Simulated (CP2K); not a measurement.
Two runs for the C K edge of phenol. Run A: CP2K XAS_TDP, all-electron GAPW, PBEh(45%), aug-cc-pVDZ, TDA, no relativity. Run B differs in one setting.

First lines with a strength over 0.0015. A:

| atom | energy (eV) | states | strength, one atom |
| --- | --- | --- | --- |
| C2 (bonded to 2 C and O) | 283.18 | 1 | 0.0624 |
|  | 285.96 | 1 | 0.0055 |
|  | 286.61 | 1 | 0.0107 |
|  | 286.99 | 1 | 0.0017 |
|  | 287.34 | 1 | 0.0058 |
| C3 (bonded to 2 C and H) | 281.48 | 1 | 0.0475 |
|  | 284.31 | 1 | 0.0091 |
|  | 284.75 | 1 | 0.0023 |
|  | 285.19 | 1 | 0.0019 |
|  | 285.59 | 1 | 0.0019 |
| C4 (bonded to 2 C and H) | 281.41 | 1 | 0.0535 |
|  | 284.33 | 1 | 0.0108 |
|  | 285.94 | 1 | 0.0017 |
|  | 286.11 | 1 | 0.0041 |
|  | 287.13 | 1 | 0.0064 |
| C5 (bonded to 2 C and H) | 281.66 | 1 | 0.0510 |
|  | 284.06 | 1 | 0.0099 |
|  | 285.86 | 1 | 0.0025 |
|  | 285.94 | 1 | 0.0016 |
|  | 286.79 | 1 | 0.0042 |

B:

```
                    atom  energy (eV)  states  strength, one atom
C2 (bonded to 2 C and O)       282.98       1              0.0651
                               286.41       1              0.0182
                               286.99       1              0.0097
                               288.48       1              0.0034
                               288.81       1              0.0068
C3 (bonded to 2 C and H)       281.26       1              0.0491
                               284.71       1              0.0202
                               286.38       1              0.0060
                               287.41       1              0.0058
                               287.72       1              0.0103
C4 (bonded to 2 C and H)       281.16       1              0.0553
                               284.68       1              0.0206
                               286.77       1              0.0034
                               287.19       1              0.0020
                               288.10       1              0.0087
C5 (bonded to 2 C and H)       281.43       1              0.0526
                               284.44       1              0.0192
                               286.03       1              0.0019
                               286.51       1              0.0033
                               287.72       1              0.0060
```

Question: Which was it: scalar relativity switched on, GW2X switched on, the basis, the functional?

The basis (basis from aug-cc-pVDZ to 6-311G**; the lines alone don't name the new value). A basis moves diffuse and continuum lines far more than the leading valence line. Against PBEh(45%) in aug-cc-pVDZ, the leading lines move by -0.20 eV (C2, to 282.98), -0.22 eV (C3, to 281.26), -0.25 eV (C4, to 281.16) and -0.23 eV (C5, to 281.43); the strength of C2's goes from 0.0624 to 0.0651. The next line of C2 over the strength cut lies 3.43 eV higher, against 2.78.

What the underlying runs cost (CP2K, PBEh(45%), all-electron, C6H6O, 13 atoms), all on 4 threads of Arm Neoverse V2, shared host:

| run | basis | wall time |
| --- | --- | --- |
| core-level spectrum | aug-cc-pVDZ | 71 s |
| core-level spectrum (altered settings) | 6-311G** | 40 s |

[Banner, clock and machine lines of the logs are left out without a mark of their own.]

[Logs are printed without paths, hosts, clocks, repeated set-up lines and the standing remarks that a program may print on its own settings, such as how far it seeks lower states.]

[Hosts, paths, dates, database ids (printed as entryN), source tags and the programs' standing remarks are cut or masked in the printed files.]
